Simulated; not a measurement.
# Cs on Au(100): change of the work function, part 3 of 6

Aim: the work function of Au(100) at several coverages of Cs (bridge site), and the dipole that each adsorbate carries.

Plane-wave DFT, PBE, built-in PAW (the session's first sound run).

So far, work function, upper face (eV): step 2 (the clean slab) 5.09; step 3 (37 atoms, coverage 0.111 ML, cell 3x3) 2.23.

### Step 4. The covered slab, k-mesh 5×5×1, coverage 0.25 ML

System of this step: Cs/Au(100). The cell holds 17 atoms: 16 Au and 1 Cs. Cell: a = 5.770 Å, b = 5.770 Å, c = 28.033 Å, α = 90.0°, β = 90.0°, γ = 90.0°. Vacuum lies along c.

Another coverage, to see how the dipoles act on each other as their distance changes.

Input file input.yaml:

```yaml
crystal:
  lattice:
    - [5.7699913344, 0.0, 0.0]
    - [0.0, 5.7699913344, 0.0]
    - [0.0, 0.0, 28.0327933781]
  atoms:
    - { symbol: Au, position: [0.25, 0.25, 0.3210525572] }
    - { symbol: Au, position: [0.0, 0.0, 0.3938244702] }
    - { symbol: Au, position: [0.25, 0.25, 0.470483504] }
    - { symbol: Au, position: [0.0, 0.0, 0.546241404] }
    - { symbol: Au, position: [0.25, 0.75, 0.3210525572] }
    - { symbol: Au, position: [0.0, 0.5, 0.3938244702] }
    - { symbol: Au, position: [0.25, 0.75, 0.470483504] }
    - { symbol: Au, position: [0.0, 0.5, 0.546241404] }
    - { symbol: Au, position: [0.75, 0.25, 0.3210525572] }
    - { symbol: Au, position: [0.5, 0.0, 0.3938244702] }
    - { symbol: Au, position: [0.75, 0.25, 0.470483504] }
    - { symbol: Au, position: [0.5, 0.0, 0.546241404] }
    - { symbol: Au, position: [0.75, 0.75, 0.3210525572] }
    - { symbol: Au, position: [0.5, 0.5, 0.3938244702] }
    - { symbol: Au, position: [0.75, 0.75, 0.470483504] }
    - { symbol: Au, position: [0.5, 0.5, 0.546241404] }
    - { symbol: Cs, position: [0.25, 0.0, 0.6789474428] }
kpoints:
  mp_grid: { grid: [5, 5, 1] }
hamiltonian:
  xc: pbe
scf:
  occupations: { method: fermi_dirac, width: 0.1 }
  convergence: { dr2_threshold: 1.0e-08 }
efield:
  axis: 3
  dipole_correction: true
  ramp_position: 0.97
  ramp_width: 0.06
relax:
  f_tol: 0.02
  max_steps: 60
  constraints: [{ sites: [0, 1, 4, 5, 8, 9, 12, 13] }]
output:
  bader: true
  dos: { projected: true, e_range: [-8, 4] }
  write_potential: true
  write_density: true
  volumetric_format: npy
  elf: true
```

On the command line:

```sh
> dft run input.yaml --threads 4 --pin off --max-ram 12288MiB --backend cpu --events-out ev --progress --plain --runs-dir out
```

Numbers of over 12 decimals in the logs are rounded to 6 here.

The log of the run:

```text
[...]
Crystal: 17 atoms, lattice volume = 933.290 Å³
Basis set: ecut = 420 eV, 18329 PW (Γ), exchange–correlation on 80×80×384 points (8 copies of the dense FFT grid, shifted against one another)
Bands: 188, of which v1, the nominal top of the filled ones, is band 157 counted from 1 (156 counted from 0)
Symmetry: 4 space group operations
[...]
k-points: 9 of 25
[...]
SCF iter   1: F=—  HF=-216057.601021 eV  |F-HF|=—  |Δ(HF+E_count)|=         —  Δρ=3.43e-3  dr2=4.60e0  ethr=1.77e-3  p=0.626 e·Å  D=1.21e-1 V/Å  ΔV_dip=-3.40 eV  dr2_dipole=1.28e0  V_vac-E_F(+/−)=1.30/4.70 eV  ⟨swp⟩=7.9  Hψ=7139  notcnv=0  defer=33
[...]
SCF iter  13: F=-216057.413987 eV  HF=-216057.413987 eV  |F-HF|=7.28e-10  |Δ(HF+E_count)|=   2.53e-8  Δρ=3.14e-7  dr2=2.48e-9  ethr=3.19e-12  p=0.564 e·Å  D=1.09e-1 V/Å  ΔV_dip=-3.06 eV  dr2_dipole=8.41e-12  V_vac-E_F(+/−)=1.98/5.05 eV  ⟨swp⟩=16.2  Hψ=13014  notcnv=0
SCF 1 converged in 13 iterations: F = -216057.413987 eV  dr2 = 2.48e-9
[...]
relax step   1: F+E_penalty+E_count = -216057.41398719 eV  Δ(F+E_penalty+E_count) = +0.000e0 eV  max|allowed force component| = 6.367e-1 eV/Å  Δτ_max = 0.0000 Å  (13 SCF iters, accepted)
[...]
SCF iter   9: F=-216057.490609 eV  HF=-216057.490609 eV  |F-HF|=2.21e-9  |Δ(HF+E_count)|=   3.47e-8  Δρ=5.49e-7  dr2=6.46e-9  ethr=3.19e-12  p=0.576 e·Å  D=1.12e-1 V/Å  ΔV_dip=-3.13 eV  dr2_dipole=1.12e-10  V_vac-E_F(+/−)=1.92/5.05 eV  ⟨swp⟩=14.8  Hψ=12339  notcnv=0
SCF 2 converged in 9 iterations: F = -216057.490609 eV  dr2 = 6.46e-9
[...]
relax step   2: F+E_penalty+E_count = -216057.49060865 eV  Δ(F+E_penalty+E_count) = -7.662e-2 eV  max|allowed force component| = 6.446e-1 eV/Å  Δτ_max = 0.0888 Å  (9 SCF iters, accepted)
SCF iter   1: F=—  HF=-216057.628582 eV  |F-HF|=—  |Δ(HF+E_count)|=         —  Δρ=1.02e-3  dr2=2.43e-2  ethr=1.61e-4  p=0.576 e·Å  D=1.12e-1 V/Å  ΔV_dip=-3.13 eV  dr2_dipole=8.05e-3  V_vac-E_F(+/−)=1.92/5.05 eV  ⟨swp⟩=4.7  Hψ=3987  notcnv=0  defer=97
[...]
SCF iter  10: F=-216057.626124 eV  HF=-216057.626124 eV  |F-HF|=1.08e-9  |Δ(HF+E_count)|=   1.60e-8  Δρ=5.12e-7  dr2=9.16e-9  ethr=3.19e-12  p=0.601 e·Å  D=1.17e-1 V/Å  ΔV_dip=-3.27 eV  dr2_dipole=5.07e-10  V_vac-E_F(+/−)=1.78/5.05 eV  ⟨swp⟩=14.9  Hψ=12400  notcnv=0
SCF 3 converged in 10 iterations: F = -216057.626124 eV  dr2 = 9.16e-9
relax step   3: F+E_penalty+E_count = -216057.62612365 eV  Δ(F+E_penalty+E_count) = -1.355e-1 eV  max|allowed force component| = 5.696e-1 eV/Å  Δτ_max = 0.1957 Å  (10 SCF iters, accepted)
[...]
relax step   4: F+E_penalty+E_count = -216057.72278583 eV  Δ(F+E_penalty+E_count) = -9.666e-2 eV  max|allowed force component| = 3.865e-1 eV/Å  Δτ_max = 0.1915 Å  (10 SCF iters, accepted)
[...]
relax step   5: F+E_penalty+E_count = -216057.77562317 eV  Δ(F+E_penalty+E_count) = -5.284e-2 eV  max|allowed force component| = 9.791e-2 eV/Å  Δτ_max = 0.1952 Å  (10 SCF iters, accepted)
[...]
relax step   6: F+E_penalty+E_count = -216057.77940154 eV  Δ(F+E_penalty+E_count) = -3.778e-3 eV  max|allowed force component| = 6.784e-2 eV/Å  Δτ_max = 0.1653 Å  (9 SCF iters, accepted)
SCF iter   1: F=—  HF=-216057.789450 eV  |F-HF|=—  |Δ(HF+E_count)|=         —  Δρ=1.05e-3  dr2=1.13e-2  ethr=2.77e-5  p=0.676 e·Å  D=1.31e-1 V/Å  ΔV_dip=-3.67 eV  dr2_dipole=9.94e-4  V_vac-E_F(+/−)=1.37/5.05 eV  ⟨swp⟩=4.4  Hψ=3518  notcnv=0  defer=122
[...]
SCF iter   8: F=-216057.787359 eV  HF=-216057.787359 eV  |F-HF|=1.28e-9  |Δ(HF+E_count)|=   4.23e-8  Δρ=5.73e-7  dr2=8.51e-9  ethr=3.19e-12  p=0.670 e·Å  D=1.30e-1 V/Å  ΔV_dip=-3.64 eV  dr2_dipole=9.92e-10  V_vac-E_F(+/−)=1.41/5.05 eV  ⟨swp⟩=13.1  Hψ=12544  notcnv=0
SCF 7 converged in 8 iterations: F = -216057.787359 eV  dr2 = 8.51e-9
relax step   7: F+E_penalty+E_count = -216057.78735874 eV  Δ(F+E_penalty+E_count) = -7.957e-3 eV  max|allowed force component| = 6.903e-3 eV/Å  Δτ_max = 0.0565 Å  (8 SCF iters, accepted)
[...]
SCF converged after 8 iterations
Free energy (F): -216057.787359 eV
[...]
Internal energy: -216057.583074 eV  (E = F + TS)
E sigma→0 (E₀):  -216057.685216 eV
Entropy (-TS):   -0.204285 eV (-12.017 meV/atom)
Fermi energy:    4.297889 eV
Dipole field:    D = 0.129863 V/Å  (p = 0.669793 e·Å, saw-weighted, corrected)
Work function:   Φ+ = 1.4125 eV   Φ− = 5.0530 eV
[...]
--- Forces (eV/Å), atoms counted from 1 ---
  atom   1  Au     0.00000000    -0.00811362    -0.34438161
  atom   2  Au     0.00963957     0.00000000     0.36204416
  atom   3  Au     0.00000000     0.00155944    -0.00086415
  atom   4  Au     0.00020856     0.00000000     0.00690256
  atom   5  Au     0.00000000     0.00811362    -0.34438161
  atom   6  Au     0.04521002     0.00000000     0.33257200
  atom   7  Au     0.00000000    -0.00155944    -0.00086415
  atom   8  Au    -0.00161622     0.00000000    -0.00092262
  atom   9  Au     0.00000000    -0.00824972    -0.35036994
  atom  10  Au    -0.00963957     0.00000000     0.36204416
  atom  11  Au     0.00000000     0.00145124    -0.00575497
  atom  12  Au    -0.00020856     0.00000000     0.00690256
  atom  13  Au     0.00000000     0.00824972    -0.35036994
  atom  14  Au    -0.04521002     0.00000000     0.33257200
  atom  15  Au     0.00000000    -0.00145124    -0.00575497
  atom  16  Au     0.00161622     0.00000000    -0.00092262
  atom  17  Cs     0.00000000     0.00000000     0.00154960
  max |Σ_I F_I| component: 4.56e-7 eV/Å
--- Band table (eV; the first three rows and the last of 9) ---
  k-point 0: bands = [... 153 lower, 4.0961, 4.1344, 4.1372, 4.3197, 4.3280, 4.4522, 4.4522, 4.4808, ... 27 higher]
  k-point 1: bands = [... 153 lower, 3.7074, 4.1775, 4.3719, 4.4104, 4.6778, 4.7425, 4.8740, 5.6024, ... 27 higher]
  k-point 2: bands = [... 153 lower, 3.1959, 4.5531, 4.7999, 4.8118, 5.2138, 5.3243, 5.3362, 5.5360, ... 27 higher]
  k-point 8: bands = [... 153 lower, 2.6793, 2.6973, 3.3446, 3.4470, 4.1515, 4.2008, 4.9583, 5.4390, ... 27 higher]
--- Relaxed structure (7 steps of the walk, 7 accepted, 0 SCFs on fresh bases) ---
  F+E_penalty+E_count = -216057.78735874 eV   max|allowed force component| = 6.903e-3 eV/Å
  atoms:
    - { symbol: Au, position: [0.25, 0.25, 0.321053] }
    - { symbol: Au, position: [0.0, 0.0, 0.393824] }
    - { symbol: Au, position: [0.25, 0.252424, 0.470594] }
    - { symbol: Au, position: [-0.00447703, 0.0, 0.544947] }
    - { symbol: Au, position: [0.25, 0.75, 0.321053] }
    - { symbol: Au, position: [0.0, 0.5, 0.393824] }
    - { symbol: Au, position: [0.25, 0.747576, 0.470594] }
    - { symbol: Au, position: [2.573830205701089e-5, 0.5, 0.550385] }
    - { symbol: Au, position: [0.75, 0.25, 0.321053] }
    - { symbol: Au, position: [0.5, 0.0, 0.393824] }
    - { symbol: Au, position: [0.75, 0.253537, 0.469966] }
    - { symbol: Au, position: [0.504477, 0.0, 0.544947] }
    - { symbol: Au, position: [0.75, 0.75, 0.321053] }
    - { symbol: Au, position: [0.5, 0.5, 0.393824] }
    - { symbol: Au, position: [0.75, 0.746463, 0.469966] }
    - { symbol: Au, position: [0.499974, 0.5, 0.550385] }
    - { symbol: Cs, position: [0.25, 0.0, 0.651119] }
--- Bader charges: 17 sites ---
  site symbol  charge [e]  shift [e]
     0     Au     -0.0367     0.0000
     1     Au      0.0409     0.0000
     2     Au      0.0165     0.0000
     3     Au     -0.1835     0.0000
     4     Au     -0.0367     0.0000
     5     Au      0.0397     0.0000
     6     Au      0.0165     0.0000
     7     Au     -0.1883     0.0000
     8     Au     -0.0353     0.0000
     9     Au      0.0409     0.0000
    10     Au      0.0135     0.0000
    11     Au     -0.1834     0.0000
    12     Au     -0.0353     0.0000
    13     Au      0.0397     0.0000
    14     Au      0.0135     0.0000
    15     Au     -0.1883     0.0000
    16     Cs      0.6667     0.0000
  estimated error of the sums over rays = 3.1e-4 e
```

The job ended after 7.6 min (4 threads of Arm Neoverse V1, shared host; peak memory 4.1 GiB).

Step by step:

```
step  energy less that of the first step (eV)  largest force component (eV/Å)
   1                                   0.0000                          0.6367
   2                                  -0.0766                          0.6446
   3                                  -0.2121                          0.5696
   4                                  -0.3088                          0.3865
   5                                  -0.3616                          0.0979
   6                                  -0.3654                          0.0678
   7                                  -0.3734                          0.0069
```

Forces are held to the 4 operations that the run works with; a distortion that breaks them can't arise in this run.

The atoms that moved most (Å):

```
atom      dx      dy      dz  length
Cs17   0.000   0.000  -0.780   0.780
 Au8   0.000   0.000   0.116   0.116
Au16   0.000   0.000   0.116   0.116
 Au4  -0.026   0.000  -0.036   0.045
Au12   0.026   0.000  -0.036   0.045
Au11   0.000   0.020  -0.015   0.025
Au15   0.000  -0.020  -0.015   0.025
 Au3   0.000   0.014   0.003   0.014
```

Final coordinates:

```cif
data_structure
_symmetry_space_group_name_H-M 'P 1'
_symmetry_Int_Tables_number 1
_cell_length_a 5.7700
_cell_length_b 5.7700
_cell_length_c 28.0328
_cell_angle_alpha 90.000
_cell_angle_beta 90.000
_cell_angle_gamma 90.000
_cell_volume 933.29
loop_
_atom_site_label
_atom_site_type_symbol
_atom_site_fract_x
_atom_site_fract_y
_atom_site_fract_z
_atom_site_occupancy
Au1 Au 0.25000 0.25000 0.32105 1
Au2 Au 0.00000 0.00000 0.39382 1
Au3 Au 0.25000 0.25242 0.47059 1
Au4 Au 0.99552 0.00000 0.54495 1
Au5 Au 0.25000 0.75000 0.32105 1
Au6 Au 0.00000 0.50000 0.39382 1
Au7 Au 0.25000 0.74758 0.47059 1
Au8 Au 0.00003 0.50000 0.55039 1
Au9 Au 0.75000 0.25000 0.32105 1
Au10 Au 0.50000 0.00000 0.39382 1
Au11 Au 0.75000 0.25354 0.46997 1
Au12 Au 0.50448 0.00000 0.54495 1
Au13 Au 0.75000 0.75000 0.32105 1
Au14 Au 0.50000 0.50000 0.39382 1
Au15 Au 0.75000 0.74646 0.46997 1
Au16 Au 0.49997 0.50000 0.55039 1
Cs17 Cs 0.25000 0.00000 0.65112 1
```

Numbers from this step:

| Quantity | Value |
| --- | --- |
| energy at zero smearing | -216057.6852 eV |
| work function, upper face | 1.413 eV |
| work function, lower face | 5.053 eV |
| dipole along the normal | 0.6698 e·Å |
| step between the vacuum levels | -3.640 eV |

Running mean over 2.04 Å of the planar mean; the ramp of the sawtooth is left out. Table of electron's electrostatic potential energy less the Fermi level by z:

```
z (Å)  electron's electrostatic potential energy less the Fermi level (eV)
    4                                                                 5.05
    5                                                                 5.05
    6                                                                 5.01
    7                                                                 4.40
    8                                                                -2.00
    9                                                                -7.99
   10                                                                -8.55
   11                                                                -8.58
   12                                                                -7.77
   13                                                                -8.36
   14                                                                -7.55
   15                                                                -7.82
   16                                                                -5.41
   17                                                                0.482
   18                                                               -0.780
   19                                                               -0.848
   20                                                                0.687
   21                                                                 1.24
   22                                                                 1.36
   23                                                                 1.39
   24                                                                 1.41
```

The density of states has structure finer than the step of the table below, so its rows give means over 0.5 eV, whole bins alone (the curve runs from -8 to 1.98 eV). Peaks (eV: height): -4.48: 60.9, -4.27: 72.8, -4.15: 62.9, -3.73: 63.9, -2.92: 59.7, -2.65: 54.6, -2.44: 56.8.

Density of states against energy, zero at the Fermi level; means over each step:

energy (eV), density of states (states/eV a cell) and a bar:
```
     -7.5        2.3 
     -7.0        4.0 #
     -6.5       12.7 #######
     -6.0       26.8 #################
     -5.5       25.5 ################
     -5.0       30.1 ####################
     -4.5       35.9 ########################
     -4.0       37.3 #########################
     -3.5       37.5 #########################
     -3.0       39.9 ##########################
     -2.5       45.0 ##############################
     -2.0       33.4 ######################
     -1.5        9.9 #####
     -1.0        4.3 #
     -0.5        4.0 #
      0.0        6.8 ###
      0.5        7.6 ####
      1.0        6.0 ###
      1.5        6.8 ###
```

Projected DOS per atom over height of the atomic layer and energy from the Fermi level. Layers: Au4 Au4 Au4 Au4 Cs from below.

Ten even steps from '_' (0.00 states/eV) to '@' (3.41 states/eV), each cell a mean:
```
________..
________..
________..
________::
____..____
__________
__________
........__
++++++--__
@@##**%%__
@@==##@@__
%%==++@@__
##--==%%__
##%%####__
==++**++__
==++++++__
--++++--__
--##**::__
..==--..__
__....____
__________
__________
```
Columns: height of the atomic layer (Å) from 9 to 18.3 (not evenly spaced); rows upwards: energy from the Fermi level (eV) from -7.96 to 1.95.

Electrostatic potential energy in the ca plane at fractional y = 0.000, with atoms of Au and Cs within 0.2 Å of it. With pseudopotentials it is smooth inside the atoms' cores, unlike the true potential.

Values in eV, 8 rows by 16 columns, each cell a mean:
```
  7 -11 -39  -3   7  -1 -39 -14   7   5   5   6   6   7   7   7
  5   4  -2   5   5   6  -2   5   8   7   6   6   7   7   7   7
  5   2 -11   4   6   5 -11   1   8   7   6   6   7   7   7   7
  7 -16 -44  -7   7  -3 -43 -19   6   4   5   6   6   7   7   7
  7 -12 -40  -4   7   0 -38 -13   2 -12  -4   5   6   7   7   7
  5   4  -2   5   5   6   0   4  -7 -20 -15   4   6   7   7   7
  5   1 -11   4   6   5  -8   1  -5 -21 -13   4   6   7   7   7
  7 -16 -44  -6   7  -3 -42 -18   4  -6   0   5   6   7   7   7
```
Columns run along c (16.0 Å, from fractional 0.32 to 0.89 of the cell; values clipped at the 3rd and 97th percentile), rows up along a (5.8 Å). Atoms in or near the plane, at fractional coordinates: Au at (0.39, 0.00), Au at (0.54, 0.00), Au at (0.39, 0.50), Au at (0.54, 0.50), Cs at (0.65, 0.25).

Valence density in the ca plane at fractional y = 0.000, with atoms of Au and Cs within 0.2 Å of it. It is the smooth field of the valence electrons, not physical close to the nuclei.

Values in units of 1e0 e/Å³, 8 rows by 16 columns, each cell a mean:
```
0.1 1.5 6.6 0.7 0.1 0.6 6.7 2.0 0.1 0.0 0.0 0.0 0.0 0.0 0.0 0.0
0.2 0.3 0.6 0.2 0.2 0.2 0.6 0.3 0.0 0.0 0.0 0.0 0.0 0.0 0.0 0.0
0.2 0.4 1.2 0.3 0.2 0.3 1.3 0.4 0.0 0.0 0.0 0.0 0.0 0.0 0.0 0.0
0.1 2.0 9.1 1.0 0.1 0.7 9.1 2.7 0.1 0.1 0.0 0.0 0.0 0.0 0.0 0.0
0.1 1.5 6.7 0.7 0.1 0.5 6.1 1.8 0.2 0.7 0.3 0.0 0.0 0.0 0.0 0.0
0.2 0.3 0.5 0.2 0.2 0.2 0.5 0.2 0.5 0.7 0.8 0.1 0.0 0.0 0.0 0.0
0.2 0.4 1.3 0.3 0.2 0.2 1.1 0.4 0.4 0.9 0.7 0.0 0.0 0.0 0.0 0.0
0.1 2.0 9.1 1.0 0.1 0.7 8.5 2.5 0.1 0.4 0.2 0.0 0.0 0.0 0.0 0.0
```
Columns run along c (16.0 Å, from fractional 0.32 to 0.89 of the cell), rows up along a (5.8 Å). Atoms in or near the plane, at fractional coordinates: Au at (0.39, 0.00), Au at (0.54, 0.00), Au at (0.39, 0.50), Au at (0.54, 0.50), Cs at (0.65, 0.25).

ELF in the ca plane at fractional y = 0.000, with atoms of Au and Cs within 0.2 Å of it. It is the smooth field of the valence electrons, not physical close to the nuclei.

Ten even steps from '0' (0.00) to '9' (0.88), each cell a mean:
```
11125676532111235776543101232100000000000000
11123555422111124555432100000000000000000000
22222233222222122333322100000000000000000000
22222222222222212222221100000000000000000000
22222333222222122333322100000000000000000000
11123555422111124555432100000000000000000000
11125676532111235776543101332100000000000000
11135687532111235786542136887521000000000000
11124666432111134665431279999852000000000000
22222444321111123444321698689973100000000000
22222222222222222222212894029984100000000000
22222222222222222222212894029984100000000000
22222444321111123444321698789973100000000000
11124666432111135665431279999852000000000000
11135787532111235786542126887520000000000000
```
Columns run along c (16.0 Å, from fractional 0.32 to 0.89 of the cell), rows up along a (5.8 Å). Atoms in or near the plane, at fractional coordinates: Au at (0.39, 0.00), Au at (0.54, 0.00), Au at (0.39, 0.50), Au at (0.54, 0.50), Cs at (0.65, 0.25).

The relaxation took 7 steps and lowered the energy by 0.37 eV; the largest force on the free atoms ends at 0.0069 eV/Å.

By hand: a sheet of dipoles makes a step −p/(ε₀A) in the electron's potential. With e/ε₀ = 180.95 V·Å, p = 0.6698 e·Å and A = 33.29 Å², that is −180.95 × (0.6698) / 33.29 = -3.640 eV, and the two vacuum levels of the run differ by -3.640 eV.

The covered face has 1.41 eV, -3.68 eV against the clean one; the bare back face has moved by +0.01 eV, a measure of how thin the slab is.

### Step 5. Work function against coverage

This step: plane-wave DFT, PBE, built-in PAW; work function against coverage.

The runs are now put side by side.

This step gave:

* work function of the clean face: 5.091 eV
* largest change of the work function: -3.678 eV

Table of work function of the covered face by coverage:

```
coverage (adsorbates/nm²)  work function of the covered face (eV)
                     0.00                                    5.09
                     1.33                                    2.23
                     3.00                                    1.41
```

The dipole per adsorbate comes from the change of the cell's dipole. Coverage, by row:

```
coverage (1/nm²)  coverage (ML)  work function (eV)  change (eV)  dipole per adsorbate, positive end outwards (debye)  mean height of the added atoms over the highest substrate atom (Å)
           1.335         0.1111               2.228       -2.863                                                5.749                                                               2.964
           3.004           0.25               1.413       -3.678                                                3.257                                                               2.824
```

[end of part 3 of 6]

[Logs are printed without paths, hosts, clocks, repeated set-up lines and the standing remarks that a program may print on its own settings, such as how far it seeks lower states.]

[Hosts, paths, dates, database ids (printed as entryN), source tags and the programs' standing remarks are cut or masked in the printed files.]

[Maps of the electrostatic potential energy from the program leave out the sawtooth potential of an applied field or a dipole correction, so their vacuum need not be flat; planar profiles and work functions include it.]
